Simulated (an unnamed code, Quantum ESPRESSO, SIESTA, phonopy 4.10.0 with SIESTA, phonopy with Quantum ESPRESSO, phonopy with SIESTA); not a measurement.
# InH (Pm-3m): converging finite-displacement phonons, part 3 of 3

Which setting is enough for the force constants of InH (Pm-3m)?

Quantum ESPRESSO 7.5; DFT LDA, plane waves, GBRV ultrasoft pseudopotentials (first level; the others are named where they enter).

So far. Step 17 (The two compared: Quantum ESPRESSO LDA GBRV ultrasoft …): The largest difference on the solved modes is 186.8 cm⁻¹, 40 % of the first level's largest frequency in size, on a mode that goes from 463i to 277i cm⁻¹.

The structure was built from a prototype and need not be the compound's stable phase.

## (18) Forces on displaced atoms, basis DZP

Strictly confined atomic orbitals (DZP) keep the basis small; forces then carry an error of the basis and a ripple from the real-space grid.

This step: DFT LDA, numerical atomic orbitals (DZP), PseudoDojo norm-conserving pseudopotentials converted to PSML (SIESTA 5.4.2).

Contents of forces.py:

```python
import os
import numpy as np
from ase.io import read, write
from ase.units import Rydberg
from ase.calculators.siesta import Siesta
from ase.calculators.siesta.parameters import Species
from glob import glob

def calculator(label):
    return Siesta(label='siesta', directory=label, command='mpirun -n 2 siesta < PREFIX.fdf > PREFIX.out', xc='PW92', basis_set='DZP',
                  energy_shift=0.02 * Rydberg, mesh_cutoff=800 * Rydberg, spin='non-polarized', pseudo_path=os.path.abspath('pseudo'), symlink_pseudos=True,
                  species=[Species(symbol=e, basis_set='DZP', pseudopotential=e + '.psml') for e in ['In', 'H']],
                  fdf_arguments={'kgrid.MonkhorstPack': ['14 0 0 0.0', '0 14 0 0.0', '0 0 14 0.0'], 'SCF.DM.Tolerance': 1e-6, 'MaxSCFIterations': 200, 'SCF.MustConverge': True,
                                 'ElectronicTemperature': '0.1 eV', 'SCF.Mixer.Weight': 0.2, 'SCF.Mixer.History': 8, 'Diag.ParallelOverK': True,
                                 'Grid.CellSampling': ['0.5 0.5 0.0', '0.5 0.0 0.5', '0.0 0.5 0.5']})

forces = []
for name in sorted(glob('POSCAR-*')):
    atoms = read(name, format='vasp')
    atoms.calc = calculator(name.replace('POSCAR', 'disp'))
    forces.append(atoms.get_forces())
    print(name, 'energy', round(atoms.get_potential_energy(), 6), 'eV  largest force', round(float(abs(forces[-1]).max()), 5), 'eV/A', flush=True)
np.save('forces.npy', np.array(forces))
```

Contents of POSCAR:

```
In H 
 1.0000000000000000
     3.0526773000000000    0.0000000000000000    0.0000000000000000
     0.0000000000000000    3.0526773000000000    0.0000000000000000
     0.0000000000000000    0.0000000000000000    3.0526773000000000
 In  H  
   1   1
Direct
  0.0000000000000000  0.0000000000000000  0.0000000000000000
  0.5000000000000000  0.5000000000000000  0.5000000000000000
```

Contents of displace.py:

```python
import phonopy
from phonopy.interface.calculator import read_crystal_structure, write_supercells_with_displacements

cell, info = read_crystal_structure('POSCAR', interface_mode='vasp')
ph = phonopy.Phonopy(cell, supercell_matrix=[1, 1, 1], primitive_matrix='P')
ph.generate_displacements(distance=0.02)
write_supercells_with_displacements('vasp', ph.supercell, ph.supercells_with_displacements)
ph.save('phonopy_disp.yaml')
print(len(ph.supercells_with_displacements), 'displaced supercells of', len(ph.supercell), 'atoms')
```

On the command line:

```
$ python displace.py
$ python forces.py
```

The log of the run:

```text
POSCAR-001 energy -1815.748386 eV  largest force 0.01847 eV/A
POSCAR-002 energy -1815.748384 eV  largest force 0.0185 eV/A
```

The largest force component is 0.018 eV/Å.

## (19) From forces to phonons, basis DZP

Contents of phonons.py:

```python
import numpy as np
import phonopy

ph = phonopy.load('phonopy_disp.yaml', produce_fc=False, is_nac=False)
f = np.load('forces.npy')
ph.forces = f - f.mean(axis=1, keepdims=True)
ph.produce_force_constants()
ph.symmetrize_force_constants()
ph.run_qpoints([[0, 0, 0]])
print('THz', np.round(ph.qpoints.frequencies[0], 3))
ph.set_irreps([0, 0, 0], degeneracy_tolerance=0.05)
ph.show_irreps()
```

On the command line:

```
$ python phonons.py
```

The log of the run:

```text
THz [-14.967 -14.967 -14.967  -0.     -0.     -0.   ]

-------------------------------
  Irreducible representations
-------------------------------
q-point: [0. 0. 0.]
Point group: m-3m
Point group at q-point: m-3m

Original rotation matrices:

     1         2         3         4         5         6
 --------  --------  --------  --------  --------  --------
  1  0  0  -1  0  0   0 -1  0   0  1  0  -1  0  0   1  0  0
  0  1  0   0 -1  0   1  0  0  -1  0  0   0 -1  0   0  1  0
  0  0  1   0  0 -1   0  0  1   0  0 -1   0  0  1   0  0 -1

     7         8         9        10        11        12
 --------  --------  --------  --------  --------  --------
[...]
13        14        15        16        17        18
 --------  --------  --------  --------  --------  --------
[...]
37        38        39        40        41        42
[...]
43        44        45        46        47        48
[...]
Transformation matrix:

 1.000  0.000  0.000
 0.000  1.000  0.000
 0.000  0.000  1.000

[...]
C4        S4       C4^2       sgh       C2        sgd
[...]
C4^2       sgh       C2        sgd       C3        S6
[...]
C2        sgd       C3        S6        C4        S4
[...]
C3        S6        C2        sgd       C3        S6
[...]
C4        S4        C3        S6        C4        S4
[...]
C3        S6        C2        sgd       C3        S6
 --------  --------  --------  --------  --------  --------
[...]
C2        sgd       C3        S6        C4        S4
 --------  --------  --------  --------  --------  --------
[...]
0  0 -1   0  0  1   0  0 -1   0  0  1   0  0 -1   0  0  1
  0 -1  0   0  1  0  -1  0  0   1  0  0   0  1  0   0 -1  0

Character table:

  1 ( -14.967): T1u
    ( 3,   0.0) ( 3, 180.0) ( 1,   0.0) ( 1, 180.0) ( 1, 180.0) ( 1,   0.0)
    ( 1,   0.0) ( 1, 180.0) ( 1, 180.0) ( 1,   0.0) ( 1, 180.0) ( 1,   0.0)
    ( 1, 180.0) ( 1,   0.0) ( 1, 180.0) ( 1,   0.0) ( 0,   0.0) ( 0,   0.0)
[...]
4 (   0.000): T1u
[...]
( 0,   0.0) ( 0,   0.0) ( 1, 180.0) ( 1,   0.0) ( 0,   0.0) ( 0,   0.0)
    ( 1, 180.0) ( 1,   0.0) ( 0,   0.0) ( 0,   0.0) ( 1,   0.0) ( 1, 180.0)
```

The highest optical mode goes from 463i cm⁻¹ in the first run to 499i cm⁻¹ in the same cell.

## (20) Side by side: Quantum ESPRESSO LDA GBRV ultrasoft 40 (own cell) and SIESTA LDA DZP

Numbers from this step:

- root-mean-square difference: 35.87 cm⁻¹
- largest difference: 35.87 cm⁻¹

Optical modes, paired by symmetry label. Frequencies side by side, by row:

```
q (reciprocal lattice)  mode  Quantum ESPRESSO LDA GBRV ultrasoft 40 (own cell) (cm⁻¹)  SIESTA LDA DZP (cm⁻¹)
                 0 0 0     1                                                    -463.4                 -499.2
                 0 0 0     2                                                    -463.4                 -499.2
                 0 0 0     3                                                    -463.4                 -499.2
```

The largest difference on the solved modes is 35.9 cm⁻¹, 7.7 % of the first level's largest frequency in size, on a mode that goes from 463i to 499i cm⁻¹.

## (21) All levels side by side

Results are set side by side.

Optical modes at the zone centre, no LO-TO term. Levels:

```
                                            level  volume (Å³/atom)  highest (cm⁻¹)  median (cm⁻¹)  lowest optical (cm⁻¹)  imaginary modes
Quantum ESPRESSO LDA GBRV ultrasoft 40 (own cell)             14.22          -463.4         -463.4                 -463.4                3
                                   SIESTA LDA TZP             14.22          -515.5         -515.5                 -515.5                3
                                    SIESTA LDA SZ             14.22          -301.4         -301.4                 -301.4                3
                                   SIESTA LDA SZP             14.22          -477.8         -477.8                 -477.8                3
                                    SIESTA LDA DZ             14.22          -276.6         -276.6                 -276.6                3
                                   SIESTA LDA DZP             14.22          -499.2         -499.2                 -499.2                3
```

The highest mode spans -515.5 to -276.6 cm⁻¹ over the rows.

## (22) Outcome

```json
{
 "space group after relaxation": "Pm-3m",
 "highest and lowest optical mode, Quantum ESPRESSO LDA GBRV ultrasoft 40 (own cell)": "-463 and -463 cm⁻¹",
 "highest and lowest optical mode, SIESTA LDA TZP": "-516 and -516 cm⁻¹",
 "highest and lowest optical mode, SIESTA LDA SZ": "-301 and -301 cm⁻¹",
 "highest and lowest optical mode, SIESTA LDA SZP": "-478 and -478 cm⁻¹",
 "highest and lowest optical mode, SIESTA LDA DZ": "-277 and -277 cm⁻¹",
 "highest and lowest optical mode, SIESTA LDA DZP": "-499 and -499 cm⁻¹",
 "highest optical zone-centre mode (no LO-TO term) (first level)": "-463.4 cm⁻¹"
}
```

**Reading.** No other member holds the modes within 5 cm⁻¹ of SIESTA LDA TZP; the nearest moves one by 16.3 cm⁻¹, so the series doesn't show convergence. Against the plane-wave reference SIESTA LDA TZP misses by 11 % of its largest frequency in size (root mean square), an offset that the series doesn't resolve (program, basis, potentials); SIESTA LDA SZP comes nearer, at 3.1 %. With Quantum ESPRESSO LDA the optical modes of InH at the zone centre lie at 463i cm⁻¹, so the structure is a saddle point at this level. Every level has imaginary modes at the zone centre, so this structure is a saddle point. All members share one cell. These are harmonic frequencies at zero temperature: anharmonic shifts and linewidths and thermal expansion are left out. In a metal the frequencies hang on the k mesh and the smearing, most of all near Kohn anomalies. The unnamed code's run uses PAW files made for PBE under another functional. The structure is a hypothetical one, built on a prototype. The electrons are smeared by 0.1 eV in the forces, which acts like an electron temperature; in a metal or semimetal, modes can move by several per cent with it and with the k mesh.

[Host names and launcher messages were left out of these logs when they were recorded.]

[Logs are printed without paths, hosts, clocks, repeated set-up lines and the standing remarks that a program may print on its own settings, such as how far it seeks lower states.]

[Hosts, paths, dates, database ids (printed as entryN), source tags and the programs' standing remarks are cut or masked in the printed files.]
